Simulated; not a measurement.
# From PBE to G0W0: BiB3As2 (ordered alloy, started on the zincblende lattice) (P3m1)

How far does one-shot GW move the PBE gap of BiB3As2 (ordered alloy, started on the zincblende lattice) (P3m1)?

Calculated with an electronic-structure code; PBE, then G0W0 on it, plane waves, PAW.

## 1. Set-up

Symmetry: P3m1, No. 156, trigonal system. Conventional cell: a = 3.458 Å, b = 3.458 Å, c = 8.471 Å, α = 90.00°, β = 90.00°, γ = 120.00°. As has 4 B at 2.12 Å nearest. Nearest to B lie 4 As at 2.12 Å. B has 1 Bi at 2.12 Å and 3 As at 2.12 Å nearest. Nearest to Bi lie 4 B at 2.12 Å. B has 3 Bi at 2.12 Å and 1 As at 2.12 Å nearest. It derives from As2B3Bi1. Farther neighbours are not listed.

The start is a generated structure, not a measured one. Spin-orbit coupling is left out unless a step names it. The default PAW set here is soft_2. Its files were made with PBE.

## 2. Relaxation

Gaps follow bond lengths, so the structure is brought to rest first.

This step: DFT, PBE, plane waves, PAW.

The input, input.yaml:

```yaml
crystal:
  lattice:
    - [3.4581351858, 0.0, 0.0]
    - [-1.7290675929, 2.9948329206, 0.0]
    - [0.0, 0.0, 8.4706666667]
  atoms:
    - { symbol: As, position: [0.0, 0.0, 0.0] }
    - { symbol: B, position: [0.3333333333, 0.6666666667, 0.0833333333] }
    - { symbol: As, position: [0.3333333333, 0.6666666667, 0.3333333333] }
    - { symbol: B, position: [0.6666666667, 0.3333333333, 0.4166666667] }
    - { symbol: Bi, position: [0.6666666667, 0.3333333333, 0.6666666667] }
    - { symbol: B, position: [0.0, 0.0, 0.75] }
kpoints:
  mp_grid: { grid: [9, 9, 4] }
hamiltonian:
  xc: pbe
scf:
  occupations: { method: fermi_dirac, width: 0.02 }
relax:
  f_tol: 0.01
  max_steps: 100
  cell: {}
```

Started as:

```console
$ dft run input.yaml --threads 4 --pin off --max-ram 17510MiB --backend cpu --events-out ev --progress --plain --runs-dir out
```

Numbers of over 12 decimals in the logs are rounded to 6 here.

The program printed:

```text
Engine: dft, aarch64-unknown-linux-gnu
Pseudopotentials: kind: paw
Pseudopotential: As, paw, valence charge 15, recommended cutoff 420 eV (normal), As.paw
Pseudopotential: B, paw, valence charge 3, recommended cutoff 420 eV (normal), B.paw
Pseudopotential: Bi, paw, valence charge 15, recommended cutoff 420 eV (normal), Bi.paw
Functional definition: PBE
  parameter kappa = 0.804
  parameter beta = 0.066725
  exchange = pbe_x(kappa = kappa, mu = beta*pi^2/3)
  correlation = pbe_c(beta = beta)
Crystal: 6 atoms, lattice volume = 87.727 Å³
Basis set: ecut = 420 eV, 1691 PW (Γ), exchange–correlation on 48×48×120 points (8 copies of the dense FFT grid, shifted against one another)
Bands: 33, of which v1, the nominal top of the filled ones, is band 27 counted from 1 (26 counted from 0)
Symmetry: 6 space group operations
Space group: P3m1 (ITA 156), of the structure as read, at distance tolerance 4.4e-5 Å
k-points: 43 of 324 (time reversal used)
Non-local potential: As, projectors of the file, l = 0: 2, l = 1: 2, l = 2: 3, l = 3: 1
Non-local potential: B, projectors of the file, l = 0: 2, l = 1: 2, l = 2: 1
Non-local potential: Bi, projectors of the file, l = 0: 2, l = 1: 2, l = 2: 2, l = 3: 2
PAW form: soft (Blöchl's): semilocal exchange-correlation on the pseudo side does not see the compensation charge
PAW one-centre angular grid: As, 590 points (default); XC on 64 Gauss nodes
PAW one-centre angular grid: B, 110 points (default); XC on 64 Gauss nodes
PAW one-centre angular grid: Bi, 590 points (default); XC on 64 Gauss nodes
Initial density: superposition of atomic densities (neutral atoms: chi_scale 0, normalization atom), corrected by the library's trained network
Initial wavefunctions: pseudopotential atomic-orbital guess
Functional: x = pbe(κ = 0.804, μ = 0.219515), c = pbe(β = 0.066725)
SCF iter   1: F=—  HF=-22573.375933 eV  |F-HF|=—  |Δ(HF+E_count)|=         —  Δρ=2.83e-3  dr2=5.15e-2  ethr=1.77e-3  ⟨swp⟩=6.7  Hψ=6449  notcnv=0
preconditioner: auto → Resta (q_TF=auto, 2.516 Å⁻¹)  ε∞=4.6  [insulator: Δε(μ)=0.906 eV  Ē_g=10.286 eV  σ=0.020 eV  W_gap=1.00  n_scr=24 (ndim 8)  ℏωp=19.4 eV  f_vac=0.001  D(μ)=0.00/eV (n_scr^D=0)  ε∞_Penn≈4.6]
SCF iter   2: F=—  HF=-22573.366064 eV  |F-HF|=—  |Δ(HF+E_count)|=   9.87e-3  Δρ=1.29e-3  dr2=6.58e-3  ethr=9.53e-5  ⟨swp⟩=2.9  Hψ=2045  notcnv=0  defer=61
SCF iter   3: F=—  HF=-22573.364580 eV  |F-HF|=—  |Δ(HF+E_count)|=   1.48e-3  Δρ=5.83e-4  dr2=5.48e-4  ethr=1.22e-5  ⟨swp⟩=2.2  Hψ=1848  notcnv=0  defer=61
SCF iter   4: F=—  HF=-22573.364453 eV  |F-HF|=—  |Δ(HF+E_count)|=   1.27e-4  Δρ=1.31e-4  dr2=2.05e-5  ethr=1.01e-6  ⟨swp⟩=2.0  Hψ=2305  notcnv=0  defer=61
SCF iter   5: F=—  HF=-22573.364448 eV  |F-HF|=—  |Δ(HF+E_count)|=   4.97e-6  Δρ=6.22e-5  dr2=3.84e-6  ethr=3.79e-8  ⟨swp⟩=2.0  Hψ=2536  notcnv=0  defer=61
SCF iter   6: F=—  HF=-22573.364449 eV  |F-HF|=—  |Δ(HF+E_count)|=   1.02e-6  Δρ=1.90e-5  dr2=3.77e-7  ethr=7.12e-9  ⟨swp⟩=2.0  Hψ=2298  notcnv=0  defer=61
SCF iter   7: F=-22573.364450 eV  HF=-22573.364450 eV  |F-HF|=1.24e-8  |Δ(HF+E_count)|=   2.62e-7  Δρ=4.27e-6  dr2=1.88e-8  ethr=1.85e-10  ⟨swp⟩=5.0  Hψ=5253  notcnv=0
SCF 1 converged in 7 iterations: F = -22573.364450 eV  dr2 = 1.88e-8
  greatest PAW one-centre occupation: 0.999 electrons in one spin orbital (limit 2), on the As atom at site 2 (counted from 0), in its partial waves of l = 2
relax step   1: F+E_penalty+E_count = -22573.36444955 eV  Δ(F+E_penalty+E_count) = +0.000e0 eV  max|allowed force component| = 3.200e0 eV/Å  Δτ_max = 0.0000 Å  P = +15.774 GPa  Ω = 87.727 Å³  (7 SCF iters, dr2 threshold 1.00e-7 eV, accepted)
[... from here on, the SCF cycles and remarks between the steps are left out ...]
relax step   2: F+E_penalty+E_count = -22574.30593854 eV  Δ(F+E_penalty+E_count) = -9.415e-1 eV  max|allowed force component| = 1.155e0 eV/Å  Δτ_max = 0.1953 Å  P = +1.139 GPa  Ω = 95.658 Å³  energy of the carried Pulay correction = -4.982e-3 eV  (8 SCF iters, dr2 threshold 6.00e-7 eV, accepted)
relax step   3: F+E_penalty+E_count = -22574.35061534 eV  Δ(F+E_penalty+E_count) = -4.468e-2 eV  max|allowed force component| = 1.697e-1 eV/Å  Δτ_max = 0.0568 Å  P = -0.330 GPa  Ω = 97.152 Å³  energy of the carried Pulay correction = -5.874e-3 eV  (6 SCF iters, dr2 threshold 6.00e-7 eV, accepted)
relax step   4: F+E_penalty+E_count = -22574.35409329 eV  Δ(F+E_penalty+E_count) = -3.478e-3 eV  max|allowed force component| = 4.299e-2 eV/Å  Δτ_max = 0.0107 Å  P = -0.084 GPa  Ω = 96.946 Å³  energy of the carried Pulay correction = -5.752e-3 eV  (5 SCF iters, dr2 threshold 6.00e-7 eV, accepted)
relax step   5: F+E_penalty+E_count = -22574.35447113 eV  Δ(F+E_penalty+E_count) = -3.778e-4 eV  max|allowed force component| = 2.608e-2 eV/Å  Δτ_max = 0.0047 Å  P = +0.039 GPa  Ω = 96.816 Å³  energy of the carried Pulay correction = -5.674e-3 eV  (5 SCF iters, dr2 threshold 1.16e-7 eV, accepted)
relax step   6: F+E_penalty+E_count = -22574.35447513 eV  Δ(F+E_penalty+E_count) = -3.998e-6 eV  max|allowed force component| = 1.468e-3 eV/Å  Δτ_max = 0.0014 Å  P = -0.002 GPa  Ω = 96.862 Å³  energy of the carried Pulay correction = -5.702e-3 eV  (4 SCF iters, dr2 threshold 4.25e-8 eV, accepted)
relax step   7: F+E_penalty+E_count = -22574.36214833 eV  Δ(F+E_penalty+E_count) = -7.673e-3 eV  max|allowed force component| = 1.037e-3 eV/Å  Δτ_max = 0.0000 Å  P = +0.070 GPa  Ω = 96.862 Å³  stress off target by 7.69e-2 GPa  SCF on the basis re-selected at this cell (its energy is not comparable with the rows above)  (7 SCF iters)
relax step   8: F+E_penalty+E_count = -22574.36212694 eV  Δ(F+E_penalty+E_count) = +2.139e-5 eV  max|allowed force component| = 1.031e-3 eV/Å  Δτ_max = 0.0001 Å  P = +0.002 GPa  Ω = 96.924 Å³  energy of the carried Pulay correction = -3.521e-5 eV  (5 SCF iters, dr2 threshold 1.48e-8 eV, accepted)
relax step   9: F+E_penalty+E_count = -22574.36215765 eV  Δ(F+E_penalty+E_count) = -3.071e-5 eV  max|allowed force component| = 1.030e-3 eV/Å  Δτ_max = 0.0000 Å  P = +0.002 GPa  Ω = 96.924 Å³  stress off target by 3.51e-3 GPa  SCF on the basis re-selected at this cell (its energy is not comparable with the rows above)  (5 SCF iters)
basis re-selected at this cell: Δ(F+E_penalty+E_count) = -3.071e-5 eV, ΔP = +0.000 GPa vs the last step (what re-selecting the basis moved, of the pressure what is left beyond the Pulay correction that the steps carried, after the strain that the cell walked since its last selection, with what the two solves' SCF thresholds leave and, on support functions, any second-order correction that the steps lacked; it is no m [...]
SCF converged after 5 iterations
Free energy (F): -22574.362158 eV
Harris-Foulkes:  -22574.362158 eV  (|F-HF|=3.64e-11)
Internal energy: -22574.362157 eV  (E = F + TS)
E sigma→0 (E₀):  -22574.362157 eV
Entropy (-TS):   -0.000001 eV (-0.000 meV/atom)
Fermi energy:    11.464338 eV
--- Per-component energies (eV) ---
  E_band       = -522.818289
  E_kinetic    = 649.187597
  E_local      = -5084.435384  (includes V_loc(G=0)·N_el)
  E_nonlocal   = -743.566470
  E_hartree    = 2453.064244
  E_xc         = -402.145891
  E_vxc        = -412.735847  (∫ρ·V_xc dr)
  E_paw        = -14574.517217  (= ΣΔE_a)
  E_vpaw       = 162.603558  (= ΣTr[D̂ρ^β])
  E_aug_tail   = -0.000438  (compensation charges beyond the density's cutoff)
  E_ewald      = -4871.948598
  E_smearing   = -0.000001  (= −TS)
  E_closure    = 0.000000  (closes the sum)
  Σ components = -22574.362158   (vs F -22574.362158, Δ=0.00e0)
--- Forces (eV/Å), atoms counted from 1 ---
  atom   1  As    -0.00000000    -0.00000000     0.00073649
  atom   2  B      0.00000000     0.00000000     0.00049817
  atom   3  As    -0.00000000     0.00000000    -0.00016101
  atom   4  B      0.00000000     0.00000000     0.00011403
  atom   5  Bi     0.00000000    -0.00000000    -0.00015795
  atom   6  B      0.00000000     0.00000000    -0.00102970
  max |Σ_I F_I| component: 3.00e-8 eV/Å
--- Stress (GPa, compression-positive) ---
        0.001674       0.000000       0.000000
        0.000000       0.001674      -0.000000
        0.000000      -0.000000       0.003506
  P = ⅓ Tr σ = 0.0023 GPa (0.023 kbar)
--- Relaxed structure (7 steps of the walk, 7 accepted, 2 SCFs on fresh bases) ---
  F+E_penalty+E_count = -22574.36215765 eV   max|allowed force component| = 1.030e-3 eV/Å   (the final SCF, on the basis selected at the relaxed cell)
  cell:  # Å, volume = 96.9237 Å³
    - [3.569804, 0, 0]
    - [-1.784902, 3.091541, 0]
    - [0, 0.0, 8.782346]
  atoms:
    - { symbol: As, position: [0, 0, 0.00740992] }
    - { symbol: B, position: [0.333333, 0.666667, 0.083502] }
    - { symbol: As, position: [0.333333, 0.666667, 0.321224] }
    - { symbol: B, position: [0.666667, 0.333333, 0.395109] }
    - { symbol: Bi, position: [0.666667, 0.333333, 0.668365] }
    - { symbol: B, position: [0, 0, 0.774391] }
```

Elapsed: 27 s, on 4 threads of Arm Neoverse V1, shared host; peak memory 0.45 GiB.

Step by step:

| step | energy less that of the first step (eV) | largest force component (eV/Å) | pressure (GPa) | volume (Å³) |
| --- | --- | --- | --- | --- |
| 1 | 0.0000 | 3.2005 | 15.77 | 87.73 |
| 2 | -0.9415 | 1.1549 | 1.14 | 95.66 |
| 3 | -0.9862 | 0.1697 | -0.33 | 97.15 |
| 4 | -0.9896 | 0.0430 | -0.08 | 96.95 |
| 5 | -0.9900 | 0.0261 | 0.04 | 96.82 |
| 6 | -0.9900 | 0.0015 | 0.00 | 96.86 |
| 7* | -0.9977 | 0.0010 | 0.07 | 96.86 |
| 8 | -0.9977 | 0.0010 | 0.00 | 96.92 |
| 9* | -0.9977 | 0.0010 | 0.00 | 96.92 |

Relaxation steps marked * repeat the geometry before them on a plane-wave basis chosen anew for their cell, so energy and pressure can jump there.

The run keeps the 6 symmetry operations that it works with, so distortions that break them were not tested.

| conventional cell, symmetrised | before | after | change |
| --- | --- | --- | --- |
| a (Å) | 3.458 | 3.570 | +3.2 % |
| b (Å) | 3.458 | 3.570 | +3.2 % |
| c (Å) | 8.471 | 8.782 | +3.7 % |
| volume (Å³/atom) | 14.62 | 16.15 | +10.5 % |

The atoms that moved most (Å, as changes of fractional coordinates times the final cell):

| atom | dx | dy | dz | length |
| --- | --- | --- | --- | --- |
| B6 | 0.000 | 0.000 | 0.214 | 0.214 |
| B4 | 0.000 | 0.000 | -0.189 | 0.189 |
| As3 | 0.000 | 0.000 | -0.106 | 0.106 |
| As1 | 0.000 | 0.000 | 0.065 | 0.065 |
| Bi5 | 0.000 | 0.000 | 0.015 | 0.015 |

Final coordinates:

```xyz
6
Lattice="3.5698 0.0000 0.0000 -1.7849 3.0915 0.0000 0.0000 0.0000 8.7823" Properties=species:S:1:pos:R:3 pbc="T T T"
As    0.0000    0.0000    0.0651
B     0.0000    2.0610    0.7333
As    0.0000    2.0610    2.8211
B     1.7849    1.0305    3.4700
Bi    1.7849    1.0305    5.8698
B     0.0000    0.0000    6.8010
```

## 3. Bands along the symmetry lines

The cheap functional maps the bands first; the places of the edges decide which points the dearer methods must see.

The input, input.yaml:

```yaml
crystal:
  lattice:
    - [3.5698039048, 0.0, 0.0]
    - [-1.7849019524, 3.0915408681, 0.0]
    - [0.0, 0.0, 8.7823464173]
  atoms:
    - { symbol: As, position: [0.0, 0.0, 0.0074099164] }
    - { symbol: B, position: [0.3333333333, 0.6666666667, 0.083501541] }
    - { symbol: As, position: [0.3333333333, 0.6666666667, 0.3212235035] }
    - { symbol: B, position: [0.6666666667, 0.3333333333, 0.3951093883] }
    - { symbol: Bi, position: [0.6666666667, 0.3333333333, 0.6683648126] }
    - { symbol: B, position: [0.0, 0.0, 0.7743908381] }
kpoints:
  mp_grid: { grid: [12, 12, 4] }
  band_path:
    path:
      - [[0.0, 0.0, 0.0], [0.5, 0.0, 0.0], [0.33333333, 0.33333333, 0.0], [0.0, 0.0, 0.0], [0.0, 0.0, 0.5], [0.5, 0.0, 0.5], [0.33333333, 0.33333333, 0.5], [0.0, 0.0, 0.5]]
      - [[0.5, 0.0, 0.5], [0.5, 0.0, 0.0]]
      - [[0.33333333, 0.33333333, 0.5], [0.33333333, 0.33333333, 0.0]]
    npoints: 10
hamiltonian:
  xc: pbe
scf:
  occupations: { method: fermi_dirac, width: 0.02 }
  n_extra_bands: 6
output:
  eigenvalues: true
  forces: true
  stress: true
  write_density: true
  write_potential: true
  elf: true
  volumetric_format: npy
```

The program printed:

```text
[...]
Crystal: 6 atoms, lattice volume = 96.924 Å³
Basis set: ecut = 420 eV, 1835 PW (Γ), exchange–correlation on 48×48×120 points (8 copies of the dense FFT grid, shifted against one another)
Bands: 33, of which v1, the nominal top of the filled ones, is band 27 counted from 1 (26 counted from 0)
Symmetry: 6 space group operations
[...]
k-points: 69 of 576 (time reversal used)
[...]
SCF iter   1: F=—  HF=-22574.397526 eV  |F-HF|=—  |Δ(HF+E_count)|=         —  Δρ=4.25e-3  dr2=1.61e-1  ethr=1.77e-3  ⟨swp⟩=6.5  Hψ=9952  notcnv=0
[...]
SCF iter   8: F=-22574.364170 eV  HF=-22574.364170 eV  |F-HF|=6.39e-9  |Δ(HF+E_count)|=   8.78e-8  Δρ=2.62e-6  dr2=6.70e-9  ethr=1.85e-10  ⟨swp⟩=14.4  Hψ=16324  notcnv=0
SCF 1 converged in 8 iterations: F = -22574.364170 eV  dr2 = 6.70e-9
[...]
NSCF: frozen V_eff on 93 k-points
SCF converged after 8 iterations
Free energy (F): -22574.364170 eV
[...]
Internal energy: -22574.364169 eV  (E = F + TS)
E sigma→0 (E₀):  -22574.364169 eV
Entropy (-TS):   -0.000001 eV (-0.000 meV/atom)
Fermi energy:    11.443799 eV
[...]
--- Forces (eV/Å), atoms counted from 1 ---
  atom   1  As     0.00000000     0.00000000    -0.00024152
  atom   2  B      0.00000000     0.00000000     0.00163258
  atom   3  As    -0.00000000     0.00000000    -0.00111378
  atom   4  B      0.00000000     0.00000000     0.00112815
  atom   5  Bi     0.00000000    -0.00000000    -0.00216582
  atom   6  B      0.00000000     0.00000000     0.00074777
  max |Σ_I F_I| component: 1.26e-5 eV/Å
--- Stress (GPa, compression-positive) ---
        0.006692      -0.000000      -0.000000
       -0.000000       0.006692      -0.000000
       -0.000000      -0.000000       0.018455
  P = ⅓ Tr σ = 0.0106 GPa (0.106 kbar)
--- Band table (eV; the first three rows and the last of 69) ---
  k-point 0: bands = [... 23 lower, 9.3203, 10.4463, 11.2925, 11.2925, 11.9294, 12.5519, 13.2090, 13.5928, ... 2 higher]
  k-point 1: bands = [... 23 lower, 9.4027, 9.4514, 11.1540, 11.1540, 11.9164, 12.5255, 13.8178, 13.8178, ... 2 higher]
  k-point 2: bands = [... 23 lower, 9.4878, 9.4878, 11.0193, 11.0193, 11.9151, 12.5206, 14.0574, 14.1022, ... 2 higher]
  k-point 68: bands = [... 23 lower, 6.1983, 6.9003, 6.9505, 7.5202, 13.9111, 14.4891, 14.5125, 15.1564, ... 2 higher]
```

Wall time 11 s (4 threads); peak memory 0.56 GiB.

This step gave:

| Item | Value |
| --- | --- |
| pressure | 0.01061 GPa |
| filled bands | 27 |
| gap | 0.3259 eV |
| valence top at | Γ |
| conduction bottom at | k = (0.000, 0.417, 0.250) |
| least direct gap | 0.6369 eV |

The gap is indirect, with the least direct gap 0.31 eV higher.

Electronic bands along the path, in eV, zero at the top of the highest nominally filled band:

| point | band 24 | band 25 | band 26 | band 27 | band 28 | band 29 | band 30 | band 31 |
| --- | --- | --- | --- | --- | --- | --- | --- | --- |
| Γ | -1.97 | -0.85 | 0.00 | 0.00 | 0.64 | 1.26 | 1.92 | 2.30 |
| halfway | -3.88 | -2.74 | -1.96 | -1.38 | 1.12 | 1.79 | 2.38 | 2.81 |
| M | -4.34 | -3.76 | -3.39 | -2.27 | 0.48 | 0.57 | 1.57 | 2.45 |
| halfway | -4.82 | -4.21 | -3.28 | -2.90 | 0.79 | 2.14 | 2.33 | 2.77 |
| K | -5.77 | -3.79 | -3.51 | -2.98 | 1.11 | 1.55 | 1.75 | 5.09 |
| halfway | -3.95 | -3.70 | -2.91 | -1.42 | 2.10 | 2.56 | 2.83 | 3.04 |
| Γ | -1.97 | -0.85 | 0.00 | 0.00 | 0.64 | 1.26 | 1.92 | 2.30 |
| halfway | -1.89 | -1.84 | -0.14 | -0.14 | 0.62 | 1.23 | 2.53 | 2.53 |
| A | -1.80 | -1.80 | -0.27 | -0.27 | 0.62 | 1.23 | 2.76 | 2.81 |
| halfway | -3.17 | -2.99 | -2.68 | -1.13 | 0.63 | 1.43 | 2.17 | 2.83 |
| L | -4.49 | -3.75 | -2.36 | -1.94 | 0.53 | 0.85 | 1.58 | 2.47 |
| halfway | -4.79 | -4.53 | -3.56 | -2.84 | 1.95 | 2.30 | 2.81 | 2.96 |
| H | -5.09 | -4.39 | -4.34 | -3.77 | 2.62 | 3.20 | 3.22 | 3.86 |
| halfway | -3.47 | -3.15 | -2.73 | -2.38 | 1.40 | 1.86 | 2.85 | 3.23 |
| A | -1.80 | -1.80 | -0.27 | -0.27 | 0.62 | 1.23 | 2.76 | 2.81 |
| jump to L | -4.49 | -3.75 | -2.36 | -1.94 | 0.53 | 0.85 | 1.58 | 2.47 |
| halfway | -4.56 | -3.58 | -2.95 | -2.09 | 0.48 | 1.06 | 1.44 | 1.97 |
| M | -4.34 | -3.76 | -3.39 | -2.27 | 0.48 | 0.57 | 1.57 | 2.45 |
| jump to H | -5.09 | -4.39 | -4.34 | -3.77 | 2.62 | 3.20 | 3.22 | 3.86 |
| halfway | -5.52 | -4.04 | -3.88 | -3.37 | 1.74 | 2.13 | 2.26 | 4.88 |
| K | -5.77 | -3.79 | -3.51 | -2.98 | 1.11 | 1.55 | 1.75 | 5.09 |

Valence density in the ac plane at fractional y = 0.000, with atoms of As and B within 0.2 Å of it. It is the smooth field of the valence electrons, not physical close to the nuclei.

Ten steps, logarithmic in the rise over the least value, from '_' (0 e/Å³) to '@' (30 e/Å³), each cell a mean:
```
%%##++::..________....--++##
==--::....__________....::==
::::::..______________..::::
::::::..____________....::::
::::::....__________....::::
..::::::..............::::::
::::::::..............::::::
............::::::..........
______........::........____
__________..........________
____________________________
____________________________
______________..____________
__________..........________
________....::::::....______
________....::::::....______
________......::......______
__________..........________
____________________________
____________________________
........______________......
==--::..................::--
%%##==::............::--++##
@@%%**--......__....::==**@@
```
Columns run along a (3.6 Å), rows up along c (8.8 Å). Atoms in or near the plane, at fractional coordinates: As at (0.00, 0.01), B at (0.00, 0.77).

ELF in the ac plane at fractional y = 0.000, with atoms of As and B within 0.2 Å of it. It is the smooth field of the valence electrons, not physical close to the nuclei.

Values, 24 rows by 14 columns, each cell a mean:
```
0.23 0.32 0.48 0.56 0.52 0.42 0.27 0.21 0.30 0.45 0.54 0.56 0.45 0.29
0.64 0.65 0.63 0.55 0.40 0.22 0.10 0.07 0.12 0.25 0.44 0.58 0.64 0.65
0.85 0.83 0.75 0.58 0.34 0.15 0.06 0.04 0.07 0.18 0.40 0.63 0.77 0.84
0.70 0.70 0.68 0.58 0.40 0.22 0.11 0.08 0.13 0.25 0.45 0.61 0.69 0.70
0.11 0.22 0.48 0.63 0.55 0.39 0.26 0.22 0.28 0.43 0.59 0.61 0.43 0.18
0.02 0.15 0.53 0.74 0.66 0.49 0.37 0.33 0.39 0.53 0.70 0.72 0.46 0.10
0.30 0.47 0.69 0.73 0.59 0.44 0.38 0.37 0.39 0.46 0.64 0.74 0.66 0.43
0.48 0.54 0.60 0.58 0.47 0.40 0.41 0.42 0.40 0.41 0.49 0.59 0.59 0.52
0.31 0.33 0.36 0.38 0.38 0.39 0.43 0.44 0.42 0.39 0.38 0.38 0.36 0.32
0.11 0.13 0.16 0.23 0.31 0.37 0.40 0.42 0.40 0.36 0.29 0.21 0.15 0.12
0.03 0.04 0.06 0.12 0.21 0.29 0.34 0.36 0.33 0.28 0.19 0.10 0.06 0.04
0.01 0.02 0.03 0.08 0.16 0.24 0.30 0.33 0.29 0.23 0.14 0.06 0.03 0.02
0.01 0.02 0.04 0.11 0.23 0.36 0.45 0.49 0.44 0.34 0.20 0.09 0.04 0.02
0.02 0.03 0.08 0.22 0.43 0.61 0.72 0.75 0.70 0.58 0.38 0.18 0.07 0.03
0.02 0.05 0.13 0.33 0.59 0.76 0.84 0.86 0.83 0.74 0.53 0.27 0.11 0.04
0.03 0.05 0.14 0.36 0.61 0.75 0.81 0.83 0.81 0.73 0.55 0.30 0.12 0.04
0.02 0.04 0.11 0.28 0.50 0.63 0.69 0.71 0.69 0.61 0.45 0.23 0.09 0.04
0.02 0.03 0.06 0.16 0.31 0.44 0.52 0.54 0.51 0.42 0.27 0.13 0.05 0.02
0.03 0.03 0.04 0.08 0.16 0.26 0.34 0.37 0.33 0.24 0.14 0.07 0.04 0.03
0.19 0.18 0.16 0.15 0.17 0.22 0.27 0.30 0.27 0.21 0.16 0.15 0.16 0.18
0.47 0.46 0.46 0.43 0.39 0.36 0.34 0.33 0.34 0.36 0.40 0.44 0.46 0.47
0.54 0.57 0.61 0.65 0.65 0.58 0.47 0.43 0.49 0.60 0.66 0.64 0.60 0.56
0.27 0.35 0.53 0.67 0.72 0.68 0.55 0.49 0.58 0.70 0.71 0.64 0.50 0.32
0.23 0.19 0.40 0.61 0.66 0.62 0.49 0.42 0.51 0.64 0.65 0.57 0.34 0.18
```
Columns run along a (3.6 Å), rows up along c (8.8 Å). Atoms in or near the plane, at fractional coordinates: As at (0.00, 0.01), B at (0.00, 0.77).

(Part 1 of 2 ends here.)

[Paths, hosts, dates, memory and timing lines, banners, echoed tables and standing remarks are left out of the program output.]

[Logs are printed without paths, hosts, clocks, repeated set-up lines and the standing remarks that a program may print on its own settings, such as how far it seeks lower states.]

[Runs of the session that timed out or met a known fault of the program may be left out.]

[Cells called generated may have been cut or substituted from an entry of the Crystallography Open Database or the Materials Project.]

[Hosts, paths, dates, database ids (printed as entryN), source tags and the programs' standing remarks are cut or masked in the printed files.]
